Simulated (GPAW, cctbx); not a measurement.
# GaN: what bonding does to one electron reflection, worked out

GaN, P6_3mc (no. 186), a = 3.2569 Å, b = 3.2569 Å, c = 5.2922 Å, α = 90.00°, β = 90.00°, γ = 120.00°.

```
atom  mult.    x    y       z
 Ga1      2  1/3  2/3  0.0000
  N1      2  1/3  2/3  0.3769
```

The structure was built from the wurtzite structure type, with a starting volume within about 10 % of a database entry's, and then relaxed; it need not be the stable form.

A DFT run (GPAW, PBE, 550 eV, 7×7×4 k-points (along the axes of the calculation cell), Fermi–Dirac width 0.05 eV) gives the static X-ray structure factor of 100 as 31.039 e for the conventional cell; superposed free atoms give 30.656 e. **Problem.** Find the Fourier component V of the crystal potential and the two-beam extinction distance at 120 kV in both cases.

## 1. Geometry

The cell volume is Ω = 48.62 Å³ and d(100) = 2.8206 Å, so g = 1/d = 0.3545 Å⁻¹.

## 2. The nuclei

Electrons feel nuclei as well as electrons, so the nuclear charges are summed with the same phases.

Phase sums Σ exp(2πi h·x), turned so that the total is real and positive: Ga +1.000, N +1.000. Then F_Z = 31 × (+1.000) + 7 × (+1.000) = 38.00 e. The electron term has the same sign for this reflection.

## 3. Mott–Bethe

Poisson's equation, term by term, gives V = (e/4πε₀)(F_Z − F)/(πΩg²), with e/4πε₀ = 14.3996 V Å.

The prefactor is 14.3996 × 2.8206²/(π × 48.62) = 0.75008 V per electron. Free atoms: (38.00 − 30.656) × 0.75008 = 5.509 V. Crystal: (38.00 − 31.039) × 0.75008 = 5.221 V. F changes by +1.25 % and V by -5.2 %: the same 0.38 e is measured against F_Z − F = 7.3 e in place of F = 30.7 e.

## 4. Extinction distance

In the two-beam case ξ = 1/(λU) with U = 2γm₀eV/h², that is ξ = 150.41 V Å²/(γλV).

At 120 kV, λ = 0.03349 Å and γ = 1.2348. Free atoms: ξ = 660 Å. Crystal: ξ = 697 Å. The thickness fringes go as sin²(πt/ξ), so the two patterns slip by a quarter of a period when t|1/ξ₁ − 1/ξ₀| = 1/4, at t ≈ 316 nm. Thermal motion, absorption and many-beam coupling, left out here, change a real pattern.

## 5. Answer

V(100) is 5.22 V against 5.51 V, and ξ is 697 against 660 Å. Limits: static atoms, two beams.

Measured cost of the runs behind these results (GaN), on shared hosts:

| program | run | level | atoms | k-mesh | cutoff | hardware | wall time |
| --- | --- | --- | --- | --- | --- | --- | --- |
| GPAW | relaxation | PBE | 4 | 5×5×3 | 900 eV | 4 MPI ranks of Arm Neoverse N1 | 43 s |
| GPAW | SCF and density | PBE | 4 | 7×7×4 | 550 eV | 4 MPI ranks of Arm Neoverse N1 | 9.9 s |
| cctbx | structure factors | – | – | – | – | 1 thread of Arm Neoverse N1 | 0.43 s |

Each time is that of one step. Some steps read the files of earlier runs, which need not all be listed here.

[Outputs are excerpts: Python notices, other lines and further rows are left out; steps that failed or that the build refused (PBEsol, TPSS) are not shown.]

[Logs are printed without paths, hosts, clocks, repeated set-up lines and the standing remarks that a program may print on its own settings, such as how far it seeks lower states.]
